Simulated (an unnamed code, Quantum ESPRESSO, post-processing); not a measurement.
# 1T-SbSBr, 1 layer: response to a perpendicular field, part 5 of 6

Aim: how 1T-SbSBr, 1 layer screens a field along its normal, and what the field does to its bands.

Quantum ESPRESSO 7.5; plane-wave DFT, PBE, GBRV ultrasoft pseudopotentials; geometry and cross-check by the unnamed code with PAW datasets.

So far. Step 11 (SCF with pw.x: field 0.3 V/Å): The dipole goes from 0.0088 to 0.1243 e Å, 0.3850 e Å per V/Å. Step 12 (Potential by pp.x): The slope in the vacuum is 0.300 eV/Å for an applied 0.30 V/Å, as it should be.

### 13. Band structure: field 0.3 V/Å

f3.bands.in reads:

```
&control
  prefix = 'f3.bands'
  outdir = './out'
  pseudo_dir = './pseudo'
  calculation = 'bands'
  tefield = .true.
  dipfield = .true.
/
&system
  ibrav = 0
  nat = 3
  ntyp = 3
  ecutwfc = 40
  ecutrho = 200
  occupations = 'smearing'
  smearing = 'fd'
  degauss = 0.004
  edir = 3
  emaxpos = 0.97
  eopreg = 0.04
  eamp = 0.00583407
  nbnd = 20
/
&electrons
  conv_thr = 1e-07
  mixing_beta = 0.4
  electron_maxstep = 120
  mixing_mode = 'local-TF'
/
ATOMIC_SPECIES
  Br  79.9040  br_pbe_v1.4.uspp.F.UPF
  Sb  121.7600  sb_pbe_v1.4.uspp.F.UPF
  S   32.0600  s_pbe_v1.4.uspp.F.UPF
CELL_PARAMETERS angstrom
  3.99105367204459 0.00000000000000 -0.00000000000000
  -1.99552683602230 3.45635386785778 -0.00000000000000
  -0.00000000000000 -0.00000000000000 19.80175416660000
ATOMIC_POSITIONS crystal
  Br  0.666666666667 0.333333333333 0.414809869848
  Sb  0.000000000000 -0.000000000000 0.512559010396
  S   0.333333333333 0.666666666667 0.582248153257
K_POINTS crystal_b
4
  0.0000000000 0.0000000000 0.0000000000 14
  0.5000000000 0.0000000000 0.0000000000 14
  0.3333333333 0.3333333333 0.0000000000 14
  0.0000000000 0.0000000000 0.0000000000 1
```

Launch:

```bash
$ cp -r out/f3.save out/f3.bands.save
$ cp out/f3.xml out/f3.bands.xml
$ OMP_NUM_THREADS=1 mpirun -n 4 pw.x -nk 4 -in f3.bands.in > f3.bands.out
```

Numbers of over 12 decimals in the logs are rounded to 6 here.

What it wrote:

```text
[banner, memory and clock lines left out]
Program PWSCF v.7.5 starts
[citation notice left out]

[...]
bravais-lattice index     =            0
     lattice parameter (alat)  =       7.5420  a.u.
     unit-cell volume          =    1843.3425 (a.u.)^3
     number of atoms/cell      =            3
     number of atomic types    =            3
     number of electrons       =        28.00
     number of Kohn-Sham states=           20
     kinetic-energy cutoff     =      40.0000  Ry
     charge density cutoff     =     200.0000  Ry
     Exchange-correlation=  SLA  PW   PBX  PBC
                           (   1   4   3   4   0   0   0)

[...]
PseudoPot. # 1 for Br read from file:
     ./pseudo/br_pbe_v1.4.uspp.F.UPF
     Pseudo is Ultrasoft + core correction, Zval =  7.0
     Generated by new atomic code, or converted to UPF format
     Using radial grid of  879 points,  6 beta functions with:
                l(1) =   0
                l(2) =   0
                l(3) =   1
                l(4) =   1
                l(5) =   2
                l(6) =   2
     Q(r) pseudized with  8 coefficients,  rinner =    1.100   1.100   1.100
                                                       1.100   1.100

     PseudoPot. # 2 for Sb read from file:
     ./pseudo/sb_pbe_v1.4.uspp.F.UPF
     Pseudo is Ultrasoft + core correction, Zval = 15.0
     Generated by new atomic code, or converted to UPF format
     Using radial grid of  891 points,  6 beta functions with:
                l(1) =   0
                l(2) =   0
                l(3) =   1
                l(4) =   1
                l(5) =   2
                l(6) =   2
     Q(r) pseudized with  8 coefficients,  rinner =    1.350   1.350   1.350
                                                       1.350   1.350

     PseudoPot. # 3 for S  read from file:
     ./pseudo/s_pbe_v1.4.uspp.F.UPF
     Pseudo is Ultrasoft + core correction, Zval =  6.0
     Generated by new atomic code, or converted to UPF format
     Using radial grid of  907 points,  6 beta functions with:
                l(1) =   0
                l(2) =   0
                l(3) =   1
                l(4) =   1
                l(5) =   2
                l(6) =   2
     Q(r) pseudized with  8 coefficients,  rinner =    1.300   1.300   1.300
                                                       1.300   1.300

     atomic species   valence    mass     pseudopotential
     Br                7.00    79.90400     Br( 1.00)
     Sb               15.00   121.76000     Sb( 1.00)
     S                 6.00    32.06000     S ( 1.00)

     No symmetry found

[...]
number of k points=    43  Fermi-Dirac smearing, width (Ry)=  0.0040
[...]
Dense  grid:    87829 G-vectors     FFT dimensions: (  36,  36, 180)

     Smooth grid:    62983 G-vectors     FFT dimensions: (  32,  32, 160)

     The potential is recalculated from file :
     ./out/f3.bands.save/charge-density

     negative rho (up, down):  2.148E-04 0.000E+00

     Adding external electric field

     Computed dipole along edir(3) :
        Dipole                0.2350 Ry au,          0.5972 Debye
        Dipole field          0.0016 Ry au,

        E field amplitude [Ha a.u.]:  5.8341E-03
        Potential amp.        0.3041 Ry
        Total length         35.9231 bohr

     Starting wfcs are   17 randomized atomic wfcs +    3 random wfcs

     Band Structure Calculation
     Davidson diagonalization with overlap

     ethr =  3.57E-10,  avg # of iterations = 47.2

     End of band structure calculation

          k = 0.0000 0.0000 0.0000 (  7941 PWs)   bands (ev):

   -31.6301 -31.6280 -31.6280 -31.6202 -31.6202 -17.1036 -15.4710  -9.9285
    -4.6483  -4.3738  -4.3738  -3.9114  -3.9114  -3.0862  -1.2278  -0.0524
    -0.0524   2.2013   3.1944   3.7239

          k = 0.0357 0.0206 0.0000 (  7905 PWs)   bands (ev):

   -31.6301 -31.6280 -31.6279 -31.6203 -31.6202 -17.0978 -15.4626  -9.9368
    -4.7131  -4.4046  -4.4012  -3.9553  -3.9033  -3.0242  -1.1715  -0.0629
    -0.0303   2.2182   3.2123   3.7403

[...]
```

Read from the output:

| Item | Value |
| --- | --- |
| valence top, on the run's zero | -2.578 eV |
| gap by band count | 1.350 eV |

Band numbers count within the set of bands kept for display. Electronic bands along the path, in eV, zero at the highest filled level of the SCF mesh; v1 is the highest filled band, c1 the lowest empty one:

```
  point     v4     v3     v2     v1    c1    c2    c3    c4
      Γ  -1.76  -1.29  -1.29  -0.47  1.39  2.56  2.56  4.82
halfway  -2.53  -1.65  -1.32  -0.17  2.12  3.27  3.41  5.58
      M  -2.99  -1.66  -1.47  -0.83  2.23  3.65  3.90  5.66
halfway  -3.00  -1.82  -1.60  -0.42  2.94  3.41  3.95  6.27
      K  -3.55  -1.87  -1.61  -0.28  3.30  3.59  4.03  7.53
halfway  -2.23  -1.86  -1.45  -0.04  2.61  3.04  3.54  5.84
      Γ  -1.76  -1.29  -1.29  -0.47  1.39  2.56  2.56  4.82
```

Upper empty bands that drop with the field can be states of the vacuum, held by the sawtooth; they depend on the cell's width.

Along this path the valence top lies between K and Γ and the conduction bottom at Γ.

### 14. Valence density

The density shows how far the electrons spill into the vacuum.

f0.rho.in reads:

```
&inputpp
  prefix = 'f0'
  outdir = './out'
  filplot = 'f0.rho.dat'
  plot_num = 0
/
```

Launch:

```bash
$ OMP_NUM_THREADS=1 mpirun -n 4 pp.x -in f0.rho.in > f0.rho.out
```

What it wrote:

```text
[banner, memory and clock lines left out]
Program POST-PROC v.7.5 starts

          URL

     ./out/f0.save/

     IMPORTANT: XC functional enforced from input :
     Exchange-correlation= PBE
                           (   1   4   3   4   0   0   0)
     Any further DFT definition will be discarded
     Please, verify this is what you really want

     negative rho (up, down):  2.147E-04 0.000E+00

     Adding external electric field

     Computed dipole along edir(3) :
        Dipole                0.0167 Ry au,          0.0425 Debye
        Dipole field          0.0001 Ry au,

        Potential amp.       -0.0082 Ry
        Total length         35.9231 bohr

     Calling punch_plot, plot_num =   0
     Writing data to file  f0.rho.dat
     Message from routine chdens:
     namelist plot not found or invalid, exiting
```

This step gave:

| Quantity | Value |
| --- | --- |
| electrons by integration | 28.00 e |

Mean over planes. Table of valence density, planar mean by z:

```
z (Å)  valence density, planar mean (e/Å³)
    5                               8.0e-5
    6                              0.00192
    7                               0.0479
    8                                0.289
    9                                0.239
   10                                0.948
   11                                0.361
   12                                0.239
   13                               0.0192
   14                               8.6e-4
   15                               4.2e-5
```

Valence density in the ca plane at fractional y = 0.333, with atoms of Br within 0.2 Å of it. It is the smooth field of the valence electrons, not physical close to the nuclei.

Values in e/Å³, 6 rows by 16 columns, each cell a mean:
```
0.0 0.0 0.0 0.0 0.0 0.0 0.4 0.7 0.2 0.1 0.1 0.0 0.0 0.0 0.0 0.0
0.0 0.0 0.0 0.0 0.0 0.0 0.7 1.1 0.4 0.0 0.0 0.0 0.0 0.0 0.0 0.0
0.0 0.0 0.0 0.0 0.0 0.0 0.6 1.0 0.3 0.1 0.0 0.0 0.0 0.0 0.0 0.0
0.0 0.0 0.0 0.0 0.0 0.0 0.2 0.4 0.2 0.1 0.1 0.0 0.0 0.0 0.0 0.0
0.0 0.0 0.0 0.0 0.0 0.0 0.0 0.1 0.2 0.3 0.3 0.1 0.0 0.0 0.0 0.0
0.0 0.0 0.0 0.0 0.0 0.0 0.1 0.1 0.2 0.3 0.3 0.1 0.0 0.0 0.0 0.0
```
Columns run along c (16.0 Å, from fractional 0.06 to 0.87 of the cell), rows up along a (4.0 Å). Atoms in or near the plane, at fractional coordinates: Br at (0.41, 0.67).

The density integrates to 28.000 electrons, as the 28 of the input ask.

### 15. Valence density

f2.rho.in reads:

```
&inputpp
  prefix = 'f2'
  outdir = './out'
  filplot = 'f2.rho.dat'
  plot_num = 0
/
```

Launch:

```bash
$ OMP_NUM_THREADS=1 mpirun -n 4 pp.x -in f2.rho.in > f2.rho.out
```

### 16. Charge moved by a field of 0.2 V/Å

Numbers from this step:

| Property | Result |
| --- | --- |
| largest charge moved across a plane | 0.001112 e/Å² |
| dipole step | -1.010 eV |

Table of planar mean by z:

```
z (Å)  planar mean (e/Å³)
    2              7.4e-9
    3              8.5e-8
    4              1.0e-6
    5              1.2e-5
    6              1.1e-4
    7              6.1e-4
    8              2.7e-4
    9             -1.8e-5
   10              1.0e-4
   11             -1.7e-4
   12             -4.6e-4
   13             -4.1e-4
   14             -6.3e-5
   15             -6.5e-6
   16             -5.7e-7
   17             -4.8e-8
```

Running integral, electrons below z against z:

```
z (Å)  running integral, electrons below z (e/Å²)
  3.0                                      4.0e-8
  3.5                                      1.4e-7
  4.0                                      4.7e-7
  4.5                                      1.6e-6
  5.0                                      5.5e-6
  5.5                                      1.8e-5
  6.0                                      5.6e-5
  6.5                                      1.6e-4
  7.0                                      4.0e-4
  7.5                                      7.5e-4
  8.0                                      9.5e-4
  8.5                                     0.00102
  9.0                                     0.00104
  9.5                                     0.00102
 10.0                                     0.00105
 10.5                                     0.00110
 11.0                                     0.00108
 11.5                                      9.6e-4
 12.0                                      7.8e-4
 12.5                                      4.7e-4
 13.0                                      2.0e-4
 13.5                                      7.4e-5
 14.0                                      2.5e-5
 14.5                                      7.8e-6
 15.0                                      2.3e-6
 15.5                                      6.8e-7
 16.0                                      2.0e-7
 16.5                                      5.8e-8
```

### 17. Polarisability from the dipole between 0 and 0.1 V/A

This step gave:

| Property | Result |
| --- | --- |
| change of slope in the vacuum | 0.10000 eV/Å |
| polarisability a cell | 5.549 Å³ |
| sheet polarisability 4πα/A | 5.055 Å |

Change of the potential energy, second field less first against z:

```
z (Å)  change of the potential energy, second field less first (eV)
  0.0                                                        -0.368
  0.5                                                        -0.686
  1.0                                                        -0.636
  1.5                                                        -0.586
  2.0                                                        -0.536
  2.5                                                        -0.486
  3.0                                                        -0.436
  3.5                                                        -0.386
  4.0                                                        -0.336
  4.5                                                        -0.287
  5.0                                                        -0.237
  5.5                                                        -0.187
  6.0                                                        -0.138
  6.5                                                       -0.0923
  7.0                                                       -0.0532
  7.5                                                       -0.0274
  8.0                                                       -0.0153
  8.5                                                      -0.00973
  9.0                                                      -0.00665
  9.5                                                      -0.00357
 10.0                                                       -6.8e-5
 10.5                                                       0.00157
 11.0                                                       0.00160
 11.5                                                       0.00491
 12.0                                                        0.0143
 12.5                                                        0.0342
 13.0                                                        0.0681
 13.5                                                         0.112
 14.0                                                         0.159
 14.5                                                         0.208
 15.0                                                         0.258
 15.5                                                         0.308
 16.0                                                         0.358
 16.5                                                         0.408
 17.0                                                         0.458
 17.5                                                         0.508
 18.0                                                         0.558
 18.5                                                         0.608
 19.0                                                         0.658
 19.5                                                         0.164
```

### 18. Dipole against field

Dipole along the normal, dipole moment against applied field:

```
applied field (V/Å)  dipole along the normal, dipole moment (e·Å)
              0.000                                       0.00885
              0.100                                        0.0474
              0.200                                        0.0859
              0.300                                         0.124
```

### 19. Cross-check with the unnamed code: field 0.1 V/Å

As a check, the same structure is run in the unnamed code.

Level of this step: plane-wave DFT, PBE, unnamed-code PAW (unnamed code).

input.yaml reads:

```yaml
crystal:
  lattice:
    - [3.991053672, 0.0, 0.0]
    - [-1.995526836, 3.4563538679, 0.0]
    - [0.0, 0.0, 19.8017541666]
  atoms:
    - { symbol: Br, position: [0.6666666667, 0.3333333333, 0.4148098698] }
    - { symbol: Sb, position: [0.0, 0.0, 0.5125590104] }
    - { symbol: S, position: [0.3333333333, 0.6666666667, 0.5822481533] }
kpoints:
  mp_grid: { grid: [12, 12, 1] }
hamiltonian:
  xc: pbe
scf:
  occupations: { method: fermi_dirac, width: 0.054 }
  convergence: { dr2_threshold: 1.0e-09 }
efield:
  axis: 3
  dipole_correction: true
  ramp_position: 0.97
  ramp_width: 0.04
  amplitude: 0.1
output:
  write_potential: true
  write_density: true
  volumetric_format: npy
```

Launch:

```bash
$ dft run input.yaml --threads 4 --pin off --max-ram 8192MiB --backend cpu --events-out ev --progress --plain --runs-dir out
```

What it wrote:

```text
[...]
Crystal: 3 atoms, lattice volume = 273.155 Å³
Basis set: ecut = 420 eV, 5383 PW (Γ)
Bands: 18, of which v1, the nominal top of the filled ones, is band 14 counted from 1 (13 counted from 0)
Symmetry: 6 space group operations
[...]
k-points: 19 of 144 (time reversal used)
[...]
SCF iter   1: F=—  HF=-10171.509336 eV  |F-HF|=—  |Δ(HF+E_count)|=         —  Δρ=1.87e-2  dr2=2.44e0  ethr=3.10e-3  p=0.039 e·Å  D=2.59e-2 V/Å  ΔV_dip=-0.51 eV  dr2_dipole=4.16e-3  V_vac-E_F(+/−)=5.90/4.58 eV  ⟨swp⟩=7.7  Hψ=2147  notcnv=0
[...]
SCF iter  11: F=-10170.928168 eV  HF=-10170.928168 eV  |F-HF|=1.09e-11  |Δ(HF+E_count)|=  3.97e-10  Δρ=1.47e-7  dr2=1.19e-10  ethr=3.57e-12  p=0.047 e·Å  D=3.12e-2 V/Å  ΔV_dip=-0.62 eV  dr2_dipole=1.15e-12  V_vac-E_F(+/−)=6.01/4.80 eV  ⟨swp⟩=4.9  Hψ=1163  notcnv=0
SCF 1 converged in 11 iterations: F = -10170.928168 eV  dr2 = 1.19e-10
[...]
WARN: The output density's exchange-correlation potential varies sharply where the density is thin. Do not read a vacuum level from v_tot or v_xc, or from such a field of the output density. On a cell that repeats whose density bears no net charge and no dipole along the vacuum's axis use v_es (v_loc + v_h of the components); under efield.dipole_correction with no amplitude use v_es + v_field, which holds any externa [...]
SCF converged after 11 iterations
Free energy (F): -10170.928168 eV
[...]
Internal energy: -10170.928167 eV  (E = F + TS)
E sigma→0 (E₀):  -10170.928168 eV
Entropy (-TS):   -0.000000 eV (-0.000 meV/atom)
Fermi energy:    -1.875456 eV
Dipole field:    D = 0.031221 V/Å  (p = 0.047130 e·Å, saw-weighted, corrected)
Work function:   not extracted (applied field tilts the vacuum); planar V_es + V_field profile in the machine report
[...]
--- Band table (eV; the first three rows and the last of 19) ---
  k-point 0: bands = [... 10 lower, -4.4214, -3.9363, -3.9363, -3.1525, -1.2596, -0.0942, -0.0942, 2.9249]
  k-point 1: bands = [... 10 lower, -4.4918, -4.1471, -3.9092, -2.8905, -1.0043, -0.1159, 0.0207, 3.0238]
  k-point 2: bands = [... 10 lower, -4.7703, -4.3326, -3.9095, -2.6751, -0.7006, 0.1842, 0.3005, 3.2586]
  k-point 18: bands = [... 10 lower, -6.1987, -4.5100, -4.2730, -2.9360, 0.6346, 0.9279, 1.3788, 4.8189]
```

Run time: 2.8 s. Hardware: 4 threads; peak memory 0.55 GiB; 10 s of CPU time.

Read from the output:

| Item | Value |
| --- | --- |
| free energy | -10170.9282 eV |
| Fermi energy | -1.875 eV |
| gap by band count | 1.404 eV |
| dipole along the normal | 0.04713 e·Å |

At 0.1 V/Å the unnamed code's dipole is 0.0471 e Å against 0.0474 from pw.x.

### 20. The same in the unnamed code: field -0.1 V/Å

input.yaml is the input of step 19 with these lines changed:

```diff
@@ -21,3 +21,3 @@
   ramp_width: 0.04
-  amplitude: 0.1
+  amplitude: -0.1
 output:
```

What it wrote:

```text
[...]
Crystal: 3 atoms, lattice volume = 273.155 Å³
Basis set: ecut = 420 eV, 5383 PW (Γ)
Bands: 18, of which v1, the nominal top of the filled ones, is band 14 counted from 1 (13 counted from 0)
Symmetry: 6 space group operations
[...]
k-points: 19 of 144 (time reversal used)
[...]
--- Band table (eV; the first three rows and the last of 19) ---
  k-point 0: bands = [... 10 lower, -4.4574, -3.9474, -3.9474, -3.2047, -1.2813, -0.1266, -0.1266, 2.7986]
  k-point 1: bands = [... 10 lower, -4.5172, -4.1617, -3.9223, -2.9341, -1.0293, -0.1472, -0.0118, 2.8889]
  k-point 2: bands = [... 10 lower, -4.7783, -4.3618, -3.9238, -2.7105, -0.7308, 0.1538, 0.2678, 3.1024]
  k-point 18: bands = [... 10 lower, -6.2231, -4.5190, -4.3055, -2.9599, 0.6015, 0.8948, 1.3463, 4.7524]
[key lines of the parts left out:]
SCF converged after 11 iterations
Free energy (F): -10170.926444 eV
Fermi energy:    -1.903031 eV
Dipole field:    D = -0.019813 V/Å  (p = -0.029908 e·Å, saw-weighted, corrected)
```

The job ended after 2.9 s (4 threads; peak memory 0.57 GiB).

Numbers from this step:

| Property | Result |
| --- | --- |
| free energy | -10170.9264 eV |
| Fermi energy | -1.903 eV |
| gap by band count | 1.415 eV |
| dipole along the normal | -0.02991 e·Å |

### 21. Dipole against field, the unnamed code

Table of dipole along the normal, dipole moment by applied field:

```
applied field (V/Å)  dipole along the normal, dipole moment (e·Å)
            -0.1000                                       -0.0299
             0.0000                                       0.00863
             0.1000                                        0.0471
```

[end of part 5 of 6]

[Logs are printed without paths, hosts, clocks, repeated set-up lines and the standing remarks that a program may print on its own settings, such as how far it seeks lower states.]

[Hosts, paths, dates, database ids (printed as entryN), source tags and the programs' standing remarks are cut or masked in the printed files.]

[Maps of the electrostatic potential energy from the unnamed code leave out the sawtooth potential of an applied field or a dipole correction, so their vacuum need not be flat; planar profiles and work functions include it.]
